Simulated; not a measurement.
## Random alloy of the zinc-blende InAs-InSb line, x = 0.625 (64 atoms): geometry optimisation

How does random alloy of the zinc-blende InAs-InSb line, x = 0.625 (64 atoms) relax, and what do bonds, charges and levels look like afterwards?

Program: an electronic-structure code. Level of theory: Kohn-Sham DFT, PBE, PAW (set soft_2), plane waves. Results are calculated unless marked as measured.

## Step 1: The structure

The cell holds 64 atoms: 32 In, 12 As and 20 Sb. Its edges and angles: a = 12.930 Å, b = 12.930 Å, c = 12.930 Å, α = 90.0°, β = 90.0°, γ = 90.0°. It derives from InAs (zinc-blende InAs-InSb) and InSb, repeated 2×2×2. Zinc-blende InAs-InSb: 64 atoms, 20 of 32 As sites given to Sb at random, cell and internal coordinates interpolated linearly between the end members (Vegard's rule); not relaxed, displaced by a Gaussian of 0.02 Å. Lattice constants are starting values near those of PBE.

Before any run, some limits are plain. The host structure and its lattice constant were typed by rule, without a check against the phase diagram. Spin–orbit coupling is left out, which matters for the levels of the heavy elements.

## Step 2: Single point at the start

A single point comes first, to see the forces before anything moves.

input.yaml

```yaml
crystal:
  lattice:
    - [12.93, 0.0, 0.0]
    - [0.0, 12.93, 0.0]
    - [0.0, 0.0, 12.93]
  atoms:
    - { symbol: In, position: [0.00251, 0.99905, 0.99918] }
    - { symbol: As, position: [0.12334, 0.12634, 0.12144] }
    - { symbol: In, position: [0.0027, 0.24882, 0.25049] }
    - { symbol: Sb, position: [0.12461, 0.37726, 0.37181] }
    - { symbol: In, position: [0.2495, 0.99941, 0.25175] }
    - { symbol: Sb, position: [0.3733, 0.12473, 0.37364] }
    - { symbol: In, position: [0.25007, 0.2509, 0.9983] }
    - { symbol: Sb, position: [0.37677, 0.37639, 0.12578] }
    - { symbol: In, position: [0.00139, 0.99894, 0.49981] }
    - { symbol: Sb, position: [0.12355, 0.12459, 0.62582] }
    - { symbol: In, position: [0.99893, 0.24939, 0.74894] }
    - { symbol: As, position: [0.12369, 0.37396, 0.87498] }
    - { symbol: In, position: [0.24827, 0.00036, 0.75257] }
    - { symbol: Sb, position: [0.37615, 0.1247, 0.87363] }
    - { symbol: In, position: [0.24884, 0.25262, 0.50008] }
    - { symbol: Sb, position: [0.37401, 0.3753, 0.62825] }
    - { symbol: In, position: [0.00019, 0.50095, 0.00046] }
    - { symbol: As, position: [0.12446, 0.62323, 0.12446] }
    - { symbol: In, position: [0.99968, 0.75091, 0.2513] }
    - { symbol: As, position: [0.12644, 0.87544, 0.37637] }
    - { symbol: In, position: [0.24883, 0.50194, 0.25079] }
    - { symbol: Sb, position: [0.37454, 0.62576, 0.37488] }
    - { symbol: In, position: [0.25175, 0.75235, 0.00338] }
    - { symbol: Sb, position: [0.37284, 0.87277, 0.12422] }
    - { symbol: In, position: [0.00025, 0.50136, 0.50049] }
    - { symbol: Sb, position: [0.12187, 0.62453, 0.62628] }
    - { symbol: In, position: [0.00036, 0.75118, 0.74966] }
    - { symbol: Sb, position: [0.12469, 0.87529, 0.87563] }
    - { symbol: In, position: [0.25031, 0.50018, 0.74896] }
    - { symbol: Sb, position: [0.37558, 0.62519, 0.87675] }
    - { symbol: In, position: [0.25185, 0.75029, 0.49942] }
    - { symbol: As, position: [0.37401, 0.87566, 0.62512] }
    - { symbol: In, position: [0.49947, 7.0e-05, 0.99904] }
    - { symbol: As, position: [0.62608, 0.12431, 0.12689] }
    - { symbol: In, position: [0.50062, 0.25092, 0.24831] }
    - { symbol: Sb, position: [0.62526, 0.37615, 0.37352] }
    - { symbol: In, position: [0.74959, 5.0e-05, 0.24788] }
    - { symbol: Sb, position: [0.87549, 0.12631, 0.37367] }
    - { symbol: In, position: [0.75054, 0.24797, 0.99994] }
    - { symbol: Sb, position: [0.8725, 0.37673, 0.12563] }
    - { symbol: In, position: [0.49996, 0.9988, 0.50197] }
    - { symbol: Sb, position: [0.62804, 0.12213, 0.62691] }
    - { symbol: In, position: [0.50252, 0.25052, 0.74814] }
    - { symbol: Sb, position: [0.62634, 0.37472, 0.87407] }
    - { symbol: In, position: [0.7481, 0.00085, 0.75123] }
    - { symbol: As, position: [0.87404, 0.12581, 0.87323] }
    - { symbol: In, position: [0.75124, 0.25007, 0.49971] }
    - { symbol: Sb, position: [0.87484, 0.37634, 0.62616] }
    - { symbol: In, position: [0.50082, 0.50021, 0.00012] }
    - { symbol: Sb, position: [0.62596, 0.62536, 0.12606] }
    - { symbol: In, position: [0.49952, 0.74623, 0.25161] }
    - { symbol: As, position: [0.62838, 0.87568, 0.37485] }
    - { symbol: In, position: [0.74979, 0.49982, 0.25003] }
    - { symbol: As, position: [0.87326, 0.6242, 0.37346] }
    - { symbol: In, position: [0.75038, 0.74954, 0.00077] }
    - { symbol: As, position: [0.87473, 0.87653, 0.12533] }
    - { symbol: In, position: [0.50339, 0.49707, 0.499] }
    - { symbol: Sb, position: [0.62639, 0.62891, 0.62462] }
    - { symbol: In, position: [0.50007, 0.74965, 0.75206] }
    - { symbol: As, position: [0.62456, 0.87605, 0.87451] }
    - { symbol: In, position: [0.74803, 0.50048, 0.75078] }
    - { symbol: As, position: [0.877, 0.62483, 0.87405] }
    - { symbol: In, position: [0.75087, 0.75037, 0.50043] }
    - { symbol: Sb, position: [0.87489, 0.87679, 0.62557] }
kpoints:
  mp_grid: { grid: [2, 2, 2] }
hamiltonian:
  xc: pbe
scf:
  occupations: { method: fermi_dirac, width: 0.1 }
output:
  forces: true
```

Launch:

```console
$ dft run input.yaml --threads 9 --pin off --max-ram 76800MiB --backend cuda --events-out ev --progress --plain --runs-dir out
```

Numbers of over 12 decimals in the logs are rounded to 6 here.

The program printed:

```text
Engine: dft, x86_64-unknown-linux-gnu
Pseudopotentials: kind: paw
Pseudopotential: In, paw, valence charge 13, recommended cutoff 420 eV (normal), In.paw
Pseudopotential: As, paw, valence charge 15, recommended cutoff 420 eV (normal), As.paw
Pseudopotential: Sb, paw, valence charge 15, recommended cutoff 420 eV (normal), Sb.paw
[... 5 lines on functional and potentials left out ...]
device memory: the entry about to start is reckoned to put 47.5 GiB on a device that reports 78.6 GiB free
GPU FFT provider: cuFFT
GPU libraries: cuBLAS 13.8.2, cuFFT 12.4.0, cuSOLVER 12.3.4
Crystal: 64 atoms, lattice volume = 2161.701 Å³
Basis set: ecut = 420 eV, 42211 PW (Γ), exchange–correlation on 180×180×180 points (8 copies of the dense FFT grid, shifted against one another)
Bands: 512, of which v1, the nominal top of the filled ones, is band 448 counted from 1 (447 counted from 0)
Symmetry: 1 space group operations
Space group: P1 (ITA 1), of the structure as read, at distance tolerance 1.3e-4 Å
k-points: 8
[... 7 lines on functional and potentials left out ...]
Initial density: superposition of atomic densities (neutral atoms: chi_scale 0, normalization atom), corrected by the library's trained network
Initial wavefunctions: pseudopotential atomic-orbital guess
GPU buffer pool allocated for 729000 grid points (all kernels)
GPU transforms: local potential and band sums: pruned to the plane-wave sphere, on 90×90×90
Functional: x = pbe(κ = 0.804, μ = 0.219515), c = pbe(β = 0.066725)
SCF iter   1: F=—  HF=-367102.408876 eV  |F-HF|=—  |Δ(HF+E_count)|=         —  Δρ=1.95e-3  dr2=2.15e-1  ethr=1.77e-3  ⟨swp⟩=6.0  Hψ=16068  notcnv=0  defer=15
preconditioner: auto → Resta (q_TF=auto, 2.356 Å⁻¹)  ε∞=3.3  [insulator: Δε(μ)=0.419 eV  Ē_g=12.654 eV  σ=0.100 eV  W_gap=0.69  n_scr=460 (ndim 8)  ℏωp=19.2 eV  f_vac=0.127  D(μ)=2.62/eV (n_scr^D=0)  ε∞_Penn≈3.3]
SCF iter   2: F=—  HF=-367102.339445 eV  |F-HF|=—  |Δ(HF+E_count)|=   6.94e-2  Δρ=8.99e-4  dr2=4.16e-2  ethr=2.40e-5  ⟨swp⟩=2.0  Hψ=7089  notcnv=0  defer=20
SCF iter   3: F=—  HF=-367102.343448 eV  |F-HF|=—  |Δ(HF+E_count)|=   4.00e-3  Δρ=3.32e-4  dr2=8.47e-3  ethr=4.65e-6  ⟨swp⟩=2.0  Hψ=6948  notcnv=0  defer=20
SCF iter   4: F=—  HF=-367102.349392 eV  |F-HF|=—  |Δ(HF+E_count)|=   5.94e-3  Δρ=1.70e-4  dr2=1.65e-3  ethr=9.45e-7  ⟨swp⟩=2.0  Hψ=7492  notcnv=0  defer=20
SCF iter   5: F=—  HF=-367102.343194 eV  |F-HF|=—  |Δ(HF+E_count)|=   6.20e-3  Δρ=7.79e-5  dr2=5.38e-4  ethr=1.84e-7  ⟨swp⟩=2.0  Hψ=7360  notcnv=0  defer=20
SCF iter   6: F=—  HF=-367102.343521 eV  |F-HF|=—  |Δ(HF+E_count)|=   3.27e-4  Δρ=2.49e-5  dr2=1.98e-5  ethr=6.01e-8  ⟨swp⟩=3.0  Hψ=7452  notcnv=0  defer=20
SCF iter   7: F=—  HF=-367102.350463 eV  |F-HF|=—  |Δ(HF+E_count)|=   6.94e-3  Δρ=1.06e-5  dr2=5.82e-6  ethr=2.21e-9  ⟨swp⟩=2.0  Hψ=7623  notcnv=0  defer=24
SCF iter   8: F=—  HF=-367102.350467 eV  |F-HF|=—  |Δ(HF+E_count)|=   3.57e-6  Δρ=3.46e-6  dr2=3.99e-7  ethr=6.50e-10  ⟨swp⟩=2.0  Hψ=7576  notcnv=0  defer=24
SCF iter   9: F=—  HF=-367102.350468 eV  |F-HF|=—  |Δ(HF+E_count)|=   1.06e-6  Δρ=1.27e-6  dr2=1.74e-7  ethr=1.12e-11  ⟨swp⟩=4.0  Hψ=12323  notcnv=0
SCF iter  10: F=-367102.350468 eV  HF=-367102.350468 eV  |F-HF|=1.07e-8  |Δ(HF+E_count)|=   7.48e-8  Δρ=4.11e-7  dr2=8.50e-9  ethr=1.12e-11  ⟨swp⟩=4.0  Hψ=11456  notcnv=0
SCF 1 converged in 10 iterations: F = -367102.350468 eV  dr2 = 8.50e-9
  greatest PAW one-centre occupation: 0.999 electrons in one spin orbital (limit 2), on the As atom at site 51 (counted from 0), in its partial waves of l = 2
SCF converged after 10 iterations
Free energy (F): -367102.350468 eV
Harris-Foulkes:  -367102.350468 eV  (|F-HF|=1.07e-8)
Internal energy: -367102.248176 eV  (E = F + TS)
E sigma→0 (E₀):  -367102.299322 eV
Entropy (-TS):   -0.102292 eV (-1.598 meV/atom)
Fermi energy:    6.829559 eV
--- Per-component energies (eV) ---
  E_band       = -9620.110908
  E_kinetic    = 13129.077800
  E_local      = -106337.694446  (includes V_loc(G=0)·N_el)
  E_nonlocal   = 10957.095004
  E_hartree    = 47758.388476
  E_xc         = -10588.059359
  E_vxc        = -6025.662657  (∫ρ·V_xc dr)
  E_paw        = -246511.389725  (= ΣΔE_a)
  E_vpaw       = -16859.702940  (= ΣTr[D̂ρ^β])
  E_aug_tail   = 0.000877  (compensation charges beyond the density's cutoff)
  E_ewald      = -75509.666804
  E_smearing   = -0.102292  (= −TS)
  E_closure    = -0.000000  (closes the sum)
  Σ components = -367102.350468   (vs F -367102.350468, Δ=0.00e0)
--- Forces (eV/Å), atoms counted from 1 ---
  atom   1  In    -0.80174756     0.66846228     0.53797413
  atom   2  As     0.16002489    -0.08795642     0.22438013
  atom   3  In     0.20828111    -0.31788841    -0.77933633
  atom   4  Sb    -0.03229080    -0.05644141     0.30940937
  atom   5  In    -1.02002969    -0.01536695    -0.29249792
  atom   6  Sb     0.24137467     0.12516875     0.23035295
  atom   7  In    -0.82280728     0.04780399     0.06239735
  atom   8  Sb    -0.31252900     0.00135938    -0.12723247
  atom   9  In     0.31197138    -0.34786502    -0.54969268
  atom  10  Sb     0.23719510     0.03374643    -0.12410012
  atom  11  In    -0.02280702     0.07035032     1.02359839
  atom  12  As     0.03791088     0.09440999    -0.03992652
  atom  13  In     0.55567298    -0.41618799    -0.66298966
  atom  14  Sb     0.02915252     0.16539989    -0.00955414
[...]
atom  63  In     0.15900485     0.12250060    -1.07465514
  atom  64  Sb    -0.01652976    -0.08054835     0.02107889
  max |Σ_I F_I| component: 3.41e-6 eV/Å
```

Wall time 4.8 s (1 × NVIDIA H100 80GB HBM3 with 9 threads of AMD EPYC 7R13 (Zen 3), shared host); peak memory 1.6 GiB; 17 s of CPU time.

That memory is the host's; the program planned up to 47.5 GiB on the GPU.

The run gave:

```
free energy            : -367102.3505 eV
free energy per atom   : -5735.9742 eV/atom
SCF cycles             : 10
r.m.s. force component : 0.3765 eV/Å
longest force          : 1.201 eV/Å
Fermi energy           : 6.83 eV
```

The r.m.s. force component of 0.38 eV/Å sets the starting point.

Length of the force by element:

| element | coordination | atoms | mean length of the force (eV/Å) | spread | least | most |
| --- | --- | --- | --- | --- | --- | --- |
| As | all | 12 | 0.198 | 0.0692 | 0.109 | 0.3 |
| In | all | 32 | 0.799 | 0.328 | 0.0838 | 1.20 |
| Sb | all | 20 | 0.335 | 0.165 | 0.0849 | 0.793 |

## Step 3: Cell and atoms relaxed

Cell and atoms are freed together, to release stress as well as forces.

input.yaml, as its differences from that of step 2:

```diff
@@ -15 +15,5 @@
   forces: true
+relax:
+  f_tol: 0.04
+  max_steps: 150
+  cell: {}
```

The program printed:

```text
[...]
GPU FFT provider: cuFFT
GPU libraries: cuBLAS 13.8.2, cuFFT 12.4.0, cuSOLVER 12.3.4
Crystal: 64 atoms, lattice volume = 2161.701 Å³
Basis set: ecut = 420 eV, 42211 PW (Γ), exchange–correlation on 180×180×180 points (8 copies of the dense FFT grid, shifted against one another)
Bands: 538, of which v1, the nominal top of the filled ones, is band 448 counted from 1 (447 counted from 0)
Symmetry: 1 space group operations
[...]
k-points: 8
[...]
GPU buffer pool allocated for 729000 grid points (all kernels)
[...]
SCF iter   1: F=—  HF=-367102.433282 eV  |F-HF|=—  |Δ(HF+E_count)|=         —  Δρ=1.98e-3  dr2=2.20e-1  ethr=1.77e-3  ⟨swp⟩=6.0  Hψ=16436  notcnv=0  defer=74
[...]
SCF iter  10: F=-367102.350468 eV  HF=-367102.350468 eV  |F-HF|=9.60e-9  |Δ(HF+E_count)|=   6.78e-8  Δρ=4.38e-7  dr2=1.04e-8  ethr=1.12e-11  ⟨swp⟩=2.0  Hψ=15460  notcnv=0
SCF 1 converged in 10 iterations: F = -367102.350468 eV  dr2 = 1.04e-8
[...]
relax step   1: F+E_penalty+E_count = -367102.35046773 eV  Δ(F+E_penalty+E_count) = +0.000e0 eV  max|allowed force component| = 1.103e0 eV/Å  Δτ_max = 0.0000 Å  P = +0.457 GPa  Ω = 2161.701 Å³  (10 SCF iters, dr2 threshold 1.00e-7 eV, accepted)
[...]
relax step   2: F+E_penalty+E_count = -367104.10599857 eV  Δ(F+E_penalty+E_count) = -1.756e0 eV  max|allowed force component| = 4.079e-1 eV/Å  Δτ_max = 0.1949 Å  P = -0.419 GPa  Ω = 2190.718 Å³  energy of the carried Pulay correction = -5.595e-3 eV  (8 SCF iters, dr2 threshold 6.40e-6 eV, accepted)
[...]
relax step   3: F+E_penalty+E_count = -367104.37785426 eV  Δ(F+E_penalty+E_count) = -2.719e-1 eV  max|allowed force component| = 3.480e-2 eV/Å  Δτ_max = 0.0666 Å  P = -0.012 GPa  Ω = 2166.258 Å³  energy of the carried Pulay correction = -8.837e-4 eV  (7 SCF iters, dr2 threshold 6.40e-6 eV, accepted)
[...]
relax step   4: F+E_penalty+E_count = -367104.37867349 eV  Δ(F+E_penalty+E_count) = -8.192e-4 eV  max|allowed force component| = 3.487e-2 eV/Å  Δτ_max = 0.0000 Å  P = -0.012 GPa  Ω = 2166.258 Å³  stress off target by 2.58e-2 GPa  SCF on the basis re-selected at this cell (its energy is not comparable with the rows above)  (6 SCF iters)
basis re-selected at this cell: Δ(F+E_penalty+E_count) = -8.192e-4 eV, ΔP = -0.001 GPa vs the last step (what re-selecting the basis moved, of the pressure what is left beyond the Pulay correction that the steps carried, after the strain that the cell walked since its last selection, [...]
SCF converged after 6 iterations
Free energy (F): -367104.378673 eV
[...]
Internal energy: -367104.264089 eV  (E = F + TS)
E sigma→0 (E₀):  -367104.321381 eV
Entropy (-TS):   -0.114585 eV (-1.790 meV/atom)
Fermi energy:    6.833013 eV
[...]
--- Forces (eV/Å), atoms counted from 1 ---
  atom   1  In    -0.01556001    -0.01147914     0.00872375
  atom   2  As     0.00693027    -0.00327977    -0.00440615
  atom   3  In     0.00017109    -0.00727865     0.01608846
  atom   4  Sb     0.00294888     0.00846788     0.00193517
  atom   5  In    -0.01360793     0.00156020     0.00732279
  atom   6  Sb     0.01241725    -0.00822620     0.00024511
  atom   7  In    -0.01738214     0.00376547     0.00336263
  atom   8  Sb    -0.00180247    -0.00681862     0.00225537
  atom   9  In     0.02051996    -0.00034877     0.00259398
  atom  10  Sb    -0.00450192     0.00236237     0.00569168
  atom  11  In    -0.00726135    -0.01437398     0.00941708
  atom  12  As     0.00208302     0.01463731     0.01911829
  atom  13  In     0.00955768     0.00099931    -0.02458897
  atom  14  Sb     0.00599113     0.00226161     0.01185704
[...]
atom  63  In    -0.00467420    -0.01962592     0.00116734
  atom  64  Sb    -0.02003973    -0.01056840    -0.01280597
  max |Σ_I F_I| component: 1.42e-6 eV/Å
--- Stress (GPa, compression-positive) ---
       -0.008292      -0.002902       0.004017
       -0.002902      -0.019869      -0.009979
        0.004017      -0.009979      -0.008874
  P = ⅓ Tr σ = -0.0123 GPa (-0.123 kbar)
--- Band table (eV; the first three rows and the last of 8) ---
[...]
--- Relaxed structure (3 steps of the walk, 3 accepted, 1 SCFs on fresh bases) ---
  F+E_penalty+E_count = -367104.37867349 eV   max|allowed force component| = 3.487e-2 eV/Å   (the final SCF, on the basis selected at the relaxed cell)
  cell:  # Å, volume = 2166.2583 Å³
    - [12.936827, 0.00108208, -0.00103434]
    - [0.00108208, 12.943172, 0.00244479]
    - [-0.00103434, 0.00244479, 12.937244]
  atoms:
    - { symbol: In, position: [-0.00599687, 1.003956, 1.006607] }
    - { symbol: As, position: [0.121497, 0.122425, 0.122184] }
    - { symbol: In, position: [0.00522715, 0.243749, 0.242114] }
    - { symbol: Sb, position: [0.122500, 0.377214, 0.370910] }
[...]
- { symbol: Sb, position: [0.873784, 0.874346, 0.625645] }
```

It took 17 s on 1 × NVIDIA H100 80GB HBM3 with 9 threads; peak memory 1.8 GiB; 62 s of CPU time.

That memory is the host's; the program planned up to 48.3 GiB on the GPU.

The program notes that the band table was not solved further than the SCF left it.

Step by step:

| step | energy less that of the first step (eV) | largest force component (eV/Å) | pressure (GPa) | volume (Å³) |
| --- | --- | --- | --- | --- |
| 1 | 0.0000 | 1.1030 | 0.46 | 2161.70 |
| 2 | -1.7555 | 0.4079 | -0.42 | 2190.72 |
| 3 | -2.0274 | 0.0348 | -0.01 | 2166.26 |
| 4* | -2.0282 | 0.0349 | -0.01 | 2166.26 |

Relaxation steps marked * repeat the geometry before them on a plane-wave basis chosen anew for their cell, so energy and pressure can jump there.

| cell as run | before | after | change |
| --- | --- | --- | --- |
| a (Å) | 12.930 | 12.937 | +0.1 % |
| b (Å) | 12.930 | 12.943 | +0.1 % |
| c (Å) | 12.930 | 12.937 | +0.1 % |
| α (°) | 90.00 | 89.98 | -0.0 % |
| volume (Å³/atom) | 33.78 | 33.85 | +0.2 % |

The atoms that moved most (Å, as changes of fractional coordinates times the final cell):

| atom | dx | dy | dz | length |
| --- | --- | --- | --- | --- |
| In11 | -0.006 | -0.012 | 0.182 | 0.183 |
| In61 | 0.105 | 0.113 | 0.097 | 0.182 |
| In51 | 0.087 | 0.144 | 0.048 | 0.175 |
| In29 | -0.117 | -0.074 | 0.102 | 0.172 |
| In13 | 0.107 | -0.100 | -0.089 | 0.171 |
| In59 | 0.012 | 0.170 | -0.018 | 0.171 |
| In63 | 0.010 | 0.032 | -0.167 | 0.171 |
| In35 | 0.069 | -0.129 | -0.085 | 0.169 |

The relaxation changed the energy by -31.7 meV/atom, and atoms moved by 0.11 Å r.m.s., 0.18 Å at most.

(Part 1 of 3 ends here.)

[Logs are printed without paths, hosts, clocks, repeated set-up lines and the standing remarks that a program may print on its own settings, such as how far it seeks lower states.]

[Hosts, paths, dates, database ids (printed as entryN), source tags and the programs' standing remarks are cut or masked in the printed files.]
